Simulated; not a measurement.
## BiSb (model cell, started as rocksalt type): the cell at rest: bringing the structure to rest

DFT PBE, scalar-relativistic, plane waves, PAW.

The structure was built from a prototype and need not be the compound's stable phase.

Symmetry: Fm-3m, No. 225, cubic system. Conventional cell: a = 6.200 Å, b = 6.200 Å, c = 6.200 Å, α = 90.00°, β = 90.00°, γ = 90.00°. Nearest to Sb lie 6 Bi at 3.10 Å. Nearest to Bi lie 6 Sb at 3.10 Å. Farther neighbours are not listed.

Relaxation path:

| step | energy less that of the first step (eV) | largest force component (eV/Å) | pressure (GPa) | volume (Å³) |
| --- | --- | --- | --- | --- |
| 1 | 0.0000 | 0.0000 | 5.92 | 59.58 |
| 2 | -0.0727 | 0.0000 | -2.25 | 68.73 |
| 3 | -0.0970 | 0.0000 | -0.40 | 65.94 |
| 4 | -0.0977 | 0.0000 | 0.04 | 65.37 |
| 5* | -0.0987 | 0.0000 | 0.03 | 65.37 |

Relaxation steps marked * repeat the geometry before them on a plane-wave basis chosen anew for their cell, so energy and pressure can jump there.

Forces are held to the 48 operations that the run works with; a distortion that breaks them can't arise in this run.

| conventional cell, symmetrised | before | after | change |
| --- | --- | --- | --- |
| a (Å) | 6.200 | 6.395 | +3.1 % |
| b (Å) | 6.200 | 6.395 | +3.1 % |
| c (Å) | 6.200 | 6.395 | +3.1 % |
| volume (Å³/atom) | 29.79 | 32.69 | +9.7 % |

Final coordinates:

```xyz
2
Lattice="0.0000 3.1974 3.1974 3.1974 0.0000 3.1974 3.1974 3.1974 0.0000" Properties=species:S:1:pos:R:3 pbc="T T T"
Sb    0.0000    0.0000    0.0000
Bi    3.1974    3.1974    3.1974
```

Numbers from this step:

```
pressure        : 0.02670 GPa
volume per atom : 32.69 Å³
```

Q: Write an input that reproduces this.

The system, level and task follow from the heading and the kind of results. Meshes, cutoffs and thresholds can't be read from the results; these are the ones that the run used.

Contents of input.yaml:

```yaml
crystal:
  lattice:
    - [0.0, 3.1, 3.1]
    - [3.1, 0.0, 3.1]
    - [3.1, 3.1, 0.0]
  atoms:
    - { symbol: Sb, position: [0.0, 0.0, 0.0] }
    - { symbol: Bi, position: [0.5, 0.5, 0.5] }
kpoints:
  mp_grid: { grid: [12, 12, 12] }
hamiltonian:
  xc: pbe
scf:
  occupations: { method: gaussian, width: 0.1 }
output:
  forces: true
  stress: true
  eigenvalues: true
relax:
  adjacent_minimum: "off"
  f_tol: 0.005
  max_steps: 80
  cell: { stress_tol: 0.05 }
```

On the command line:

```console
> dft run input.yaml --threads 4 --pin off --max-ram 7168MiB --backend cpu --events-out ev --progress --plain --runs-dir out
```

Run time: 5.5 s on 4 threads of Arm Neoverse V2, shared host (cell relaxation, PBE, BiSb, 2 atoms, k-mesh 12×12×12, cutoff 420 eV).

[Logs are printed without paths, hosts, clocks, repeated set-up lines and the standing remarks that a program may print on its own settings, such as how far it seeks lower states.]

[Hosts, paths, dates, database ids (printed as entryN), source tags and the programs' standing remarks are cut or masked in the printed files.]
